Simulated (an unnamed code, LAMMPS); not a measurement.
# A ladder of settings on glassy 81SiO2-7Na2O-7CaO-4ZnO (mol %) (78 atoms), part 2 of 2

Aim: see how far forces, energy, pressure and gap of glassy 81SiO2-7Na2O-7CaO-4ZnO (mol %) (78 atoms) move when the settings change, and what each change costs. A setting counts as converged where the r.m.s. difference of forces stays under 1 % of the r.m.s. force.

unnamed code; Kohn-Sham DFT, PBE, PAW (set soft_2), plane waves.

The cell: 22 Si, 4 Na, 2 Ca, 1 Zn and 49 O. The quench rate of 300 K/ps is orders of magnitude faster than experiment. The network of bonds at the start is that of the classical potential that made the cell. The Brillouin zone is sampled at Γ only, in a cell whose shortest periodic width is 10 Å.

So far. Step 11 (Dispersion D3(BJ)+ATM): Forces differ from the reference by 6.9 meV/Å r.m.s., 0.49 % of their size; the pressure by -1.7 GPa. Step 12 (Another setting: scf.n_extra_bands = 16): Forces differ from the reference by 0.006 meV/Å r.m.s., 4.0e-4 % of their size, well within a tolerance of 1 %.

## Step 13: What each setting buys

Differences are against the plane-wave reference (Kohn-Sham DFT, PBE, PAW (set soft_2), plane waves), whose r.m.s. force component is 1.42 eV/Å. Energies are set beside the reference only for runs with its functional, potentials and electron count. The program adds a Pulay correction for the finite basis to its stress, so pressure follows the cutoff otherwise than in a code without one. Times are for 4 threads of Arm Neoverse V2, shared host. The reference's time includes grids, which some other runs skip.

```csv
run,"Δ force, r.m.s. (meV/Å)",share of r.m.s. force (%),Δ energy (meV/atom),Δ pressure (GPa),Δ gap (eV),cycles,time,host memory (GiB)
reference,-,-,-,-,-,10,13 s,1.3
support functions low,0.714,0.0502,-4.67,-6.0e-4,3.0e-4,17,2.3 min,2.7
functional PBEsol,58.5,4.12,-,-2.84,-0.0291,10,11 s,1.3
support functions medium,0.652,0.0458,-4.67,-0.0014,3.0e-4,20,2.7 min,2.7
functional r2SCAN (500 eV),138,9.74,-,-4.76,0.535,10,31 s,2.6
cutoff 200 eV,349,24.5,4502,2.01,-0.439,11,5 s,0.64
"charge -1 (smearing 0.025 eV, spin polarised)",66.1,4.65,-,-,-,17,21 s,1.9
own harder PAW set (930 eV),5.75,0.405,-,-0.0785,8.0e-4,13,41 s,4.1
dispersion D3(BJ)+ATM,6.93,0.488,-,-1.74,0,10,12 s,1.3
scf.n_extra_bands = 16,0.006,4.0e-4,0,0,0,10,9.8 s,1.2
```

## Step 14: The reference in detail

The comparisons rest on this run, so its electronic structure is set out here.

Length of the force by element:

```csv
element,coordination,atoms,mean length of the force (eV/Å),spread,least,most
Ca,all,2,1.09,0.366,0.727,1.46
Na,all,4,0.467,0.231,0.225,0.847
O,all,49,1.97,1.08,0.429,5.57
Si,all,22,3.06,0.820,1.02,4.93
Zn,all,1,1.27,0,1.27,1.27
```

Löwdin charges by element (they lack the spilled electrons, 0.071 e an atom on average):

```csv
element,coordination,atoms,mean charge (e),spread,least,most
Ca,all,2,1.80,0.0011,1.80,1.80
Na,all,4,0.821,0.0068,0.814,0.833
O,all,49,-0.840,0.0702,-1.03,-0.763
Si,all,22,1.74,0.0405,1.65,1.80
Zn,all,1,1.51,0,1.51,1.51
```

States in the cell by windows of 1 eV, zero at the Fermi level; the larger projections on atomic orbitals stand beside the total:

```csv
from (eV),to (eV),total,O p,Si p,O s
-18,-17,13.2,0.3,1.7,10.3
-17,-16,5.2,0.1,0.7,4.1
-16,-15,0.3,0.0,0.0,0.2
-15,-12,0.0,0.0,0.0,0.0
-12,-11,5.5,3.6,0.2,0.2
-11,-10,8.6,5.8,0.5,0.4
-10,-9,13.9,9.8,1.4,0.6
-9,-8,16.1,12.0,2.6,0.4
-8,-7,24.4,18.6,4.6,0.3
-7,-6,18.0,12.9,2.5,0.4
-6,-5,39.3,29.2,2.6,1.2
-5,-4,46.6,40.4,2.3,1.2
-4,-3,52.8,48.1,1.7,0.8
-3,-2,35.4,33.0,0.9,0.4
-2,-1,33.0,30.8,0.8,0.2
-1,0,8.7,8.1,0.2,0.0
0,1,1.6,1.5,0.0,0.0
1,2,0.0,0.0,0.0,0.0
2,3,2.0,0.1,0.1,0.5
3,4,2.1,0.2,0.3,0.2
4,5,20.0,1.2,2.8,1.6
```

With fixed occupations the program's Fermi level is the highest filled level; weight inside the gap is the broadening of levels at its edges.

Between -26 and -18 eV lie 115 more states.

The levels nearest the highest filled one (over half full), pooled over k-points and spins:

```csv
level less the highest filled one (eV),occupation
-1.16,2
-0.917,2
-0.502,2
-0.375,2
-0.176,2
0,2
2.66,0
3.81,0
4.07,0
4.24,0
4.28,0
4.35,0
```

Valence density in the bc plane at fractional x = 0.803, with atoms of Si and Zn and O within 0.2 Å of it. It is the smooth field of the valence electrons, not physical close to the nuclei.

Ten steps, logarithmic in the rise over the least value, from '0' (0 e/Å³) to '9' (29 e/Å³), each cell a mean:
```
2566310000012331000000000000
2566410000000110000000000000
1344210000000000111000000000
0111000000000000111000000000
0000000000000000111000000000
0000000011000000000000000000
0000000111100000000000000000
0000111111100000000000000000
0013443200111000000000011100
0024664212343100001111112221
1124664213565310123321123331
1112332113565321245542123321
0111110001344211245532112211
0111000000111111123321000000
1111000000001222111100000000
1221000000002454210000001221
2111000000013566310000013674
2100000000002565310000015996
1000000000001333100000013674
0000000000001111000000001221
0000000000011221000000000000
0000000000013442100000000000
0010000000025663100000000000
1233100000025653100000000000
```
Columns run along b (10.1 Å), rows up along c (10.1 Å). Atoms in or near the plane, at fractional coordinates: Si at (0.31, 0.64), Zn at (0.92, 0.26), O at (0.17, 0.58), O at (0.09, 0.94), O at (0.48, 0.04), O at (0.40, 0.53), O at (0.51, 0.29).

Electrostatic potential energy in the bc plane at fractional x = 0.803, with atoms of Si and Zn and O within 0.2 Å of it. With pseudopotentials it is smooth inside the atoms' cores, unlike the true potential.

Ten even steps from '_' (-40 eV) to '@' (11 eV), each cell a mean:
```
@@--__..**@@@@@@@@@@@@@@%%####%%@@@@@@@@@@@@@@@@@@@@@@@@
%%::__..**@@@@@@@@@@@@@@@@@@@@@@@@@@@@@@@@@@@@@@@@@@@@@@
@@##==++%%@@@@@@@@@@@@@@@@@@@@@@@@@@@@@@@@@@@@@@@@@@@@@@
@@@@@@@@@@@@@@@@@@@@@@@@@@@@@@@@@@@@@@@@@@@@@@@@@@@@@@@@
@@@@@@@@@@@@@@@@@@@@@@@@@@@@@@@@@@@@@@@@@@@@@@@@@@@@@@@@
@@@@@@@@@@@@@@%%%%%%@@@@@@@@@@@@@@@@@@@@@@@@@@@@@@@@@@@@
@@@@@@@@@@@@%%**++++##%%@@@@@@@@@@@@@@@@@@@@@@@@@@@@@@@@
@@@@@@@@@@%%**::____--##%%@@@@@@@@@@@@@@@@@@@@@@@@@@@@@@
@@@@@@%%++==++______..**%%@@@@@@@@@@@@@@@@%%%%%%%%@@@@@@
@@@@%%--____--::____::++##@@@@@@@@@@@@@@%%##****##%%%%@@
%%%%##--____++##++++..__::##%%%%%%%%****##++::::==++##%%
########****%%@@%%##::__..++**++##==....++++::..==**##%%
%%####%%@@@@@@@@@@@@##==++==..__----..::**##++++**%%%%%%
%%%%%%@@@@@@@@@@@@@@@@%%##--____..****##%%%%%%%%%%%%@@@@
@@@@@@@@@@@@@@@@@@@@@@@@%%**::::==##%%@@@@@@@@%%%%%%%%%%
%%@@@@@@@@@@@@@@@@@@@@@@%%++::--##%%@@@@@@@@@@%%##**++##
##@@@@@@@@@@@@@@@@@@@@@@##..____**@@@@@@@@@@@@##==....--
**@@@@@@@@@@@@@@@@@@@@@@##::__::##@@@@@@@@@@@@##--____..
##@@@@@@@@@@@@@@@@@@@@%%%%**++##@@@@@@@@@@@@@@%%==::..--
%%@@@@@@@@@@@@@@@@@@@@%%##**##%%@@@@@@@@@@@@@@@@%%****##
@@@@@@@@@@@@@@@@@@@@@@%%######%%@@@@@@@@@@@@@@@@@@@@@@@@
@@@@@@@@@@@@@@@@@@@@@@%%**--++%%@@@@@@@@@@@@@@@@@@@@@@@@
@@@@@@@@@@@@@@@@@@@@@@%%::__..**@@@@@@@@@@@@@@@@@@@@@@@@
@@%%##%%@@@@@@@@@@@@@@%%--__::##@@@@@@@@@@@@@@@@@@@@@@@@
```
Columns run along b (10.1 Å; values clipped at the 3rd and 97th percentile), rows up along c (10.1 Å). Atoms in or near the plane, at fractional coordinates: Si at (0.31, 0.64), Zn at (0.92, 0.26), O at (0.17, 0.58), O at (0.09, 0.94), O at (0.48, 0.04), O at (0.40, 0.53), O at (0.51, 0.29).

Mean Löwdin charges: Ca +1.80, Na +0.82, O -0.84, Si +1.74, Zn +1.51 e (they miss 1.2 % of the electrons, so they add up to more than the cell's charge).

## Step 15: Local order

These statistics describe the geometry on which the runs were made.

Density 2.62 g/cm³, 13.31 Å³ an atom.

Pair distribution functions g(r), in bins of 0.2 Å:

```csv
r (Å),total,O-O,O-Si,O-Na,O-Ca,O-Zn,Si-Si
1.50,2.00,0.00,5.65,0.00,0.00,0.00,0.00
1.70,2.57,0.00,7.24,0.00,0.00,0.00,0.00
1.90,0.11,0.00,0.00,0.00,0.00,6.96,0.00
2.10,0.09,0.00,0.00,1.35,0.00,0.00,0.00
2.30,0.23,0.00,0.00,1.58,3.19,1.63,0.00
2.50,1.15,2.74,0.00,0.70,0.71,0.00,0.00
2.70,1.62,3.68,0.05,1.19,2.36,0.00,0.00
2.90,0.69,0.82,0.19,1.53,0.00,1.94,1.17
3.10,0.85,0.61,0.32,0.87,0.00,0.86,4.07
3.30,0.86,0.60,0.70,1.56,0.79,0.00,1.74
3.50,0.96,0.77,0.99,1.56,1.67,0.68,0.00
3.70,1.07,0.83,1.48,0.76,0.93,1.25,0.13
3.90,1.11,0.59,1.83,0.69,1.68,0.00,1.00
4.10,1.18,0.70,1.85,1.01,0.25,3.49,1.01
4.30,1.11,0.76,1.58,0.91,1.14,0.92,0.73
4.50,1.06,1.10,0.81,1.57,1.47,0.85,1.61
4.70,0.91,1.08,0.62,1.43,2.08,1.17,0.70
4.90,0.94,1.42,0.57,0.61,1.23,0.00,0.86
```

A closer look about O43, whose charge lies farthest from its element's mean: 14 atoms, nearest first, numbered in the order of the input, with positions taken from that point.

```csv
atom,x,y,z,distance (Å),Löwdin charge (e),Fx,Fy,Fz (eV/Å)
O43,0.00,0.00,0.00,0.00,-1.03,-1.05,1.67,-0.95
Si19,0.51,-0.73,1.31,1.59,1.73,-1.22,1.69,-1.41
Ca27,1.12,1.60,-1.04,2.22,1.80,0.20,-1.19,0.82
O45,1.49,-1.78,0.68,2.42,-0.79,2.91,-2.16,1.12
Na23,-2.39,-0.61,0.23,2.47,0.81,0.17,-0.81,-0.16
O62,-0.73,-1.44,2.06,2.62,-0.80,-2.22,-1.65,1.52
O63,1.20,0.29,2.32,2.63,-0.82,1.56,-0.07,1.44
O70,0.23,-3.07,-0.99,3.24,-0.81,1.35,-0.12,2.07
Si7,1.80,-2.64,-0.62,3.25,1.79,-2.21,1.25,-2.49
O51,-2.75,1.53,0.96,3.29,-0.80,1.03,-0.30,-3.64
O54,-2.15,2.11,-1.56,3.39,-0.80,1.11,-0.33,-0.72
O50,3.19,0.65,-1.09,3.43,-0.96,-2.74,1.88,-1.13
O64,2.25,-1.76,-1.92,3.45,-0.79,0.69,0.76,0.16
O75,0.78,2.78,1.93,3.47,-0.83,0.10,0.14,-0.66
```

## Step 16: Summary of results

```
free energy per atom                             : -702.1023 eV/atom
pressure                                         : 5.239 GPa
r.m.s. force component                           : 1.421 eV/Å
gap (highest filled to lowest empty level) : 2.655 eV
wall time of the 10 DFT runs                     : 7.4 min
```

**Reading.** No finished run tests a higher cutoff or a denser k-mesh on its own, so convergence there is open. Of the numerical variants, scf.n_extra_bands = 16 (4.0e-4 %), support functions medium (0.046 %) and support functions low (0.050 %) stay within 1 % of the reference; cutoff 200 eV (25 %) lies over 1 %. Among the changes of functional, dispersion, potentials or spin set against this reference, functional r2SCAN (500 eV) moves the forces most, by 138 meV/Å r.m.s. (9.7 %). At 78 atoms the fastest of the runs at a preset level, support functions low, takes roughly 11 times the time of plane waves (whose run also made extra analyses, so the like-for-like ratio is larger), in 17 SCF cycles against 10. Differences between support functions and plane waves include what basis error the plane-wave run still has.

The highest filled and lowest empty levels differ by 2.66 eV (at Γ alone); a semilocal functional tends to put such gaps too low. In a disordered cell it changes from sample to sample, and tail or defect levels can set it.

What to keep in mind: The force components of 1.4 eV/Å r.m.s. come partly from thermal motion and partly from the difference between the classical potential and DFT. The stress is far from hydrostatic: its diagonal is 5.3, 3.7, 6.7 GPa, compression counted positive. The pressure of 5.2 GPa is that of one thermal frame, in which the classical model's bond lengths enter as well as the volume, without the kinetic term. Charged cells carry a uniform neutralising background, with no correction for images.

[Logs are printed without paths, hosts, clocks, repeated set-up lines and the standing remarks that a program may print on its own settings, such as how far it seeks lower states.]

[Hosts, paths, dates, database ids (printed as entryN), source tags and the programs' standing remarks are cut or masked in the printed files.]
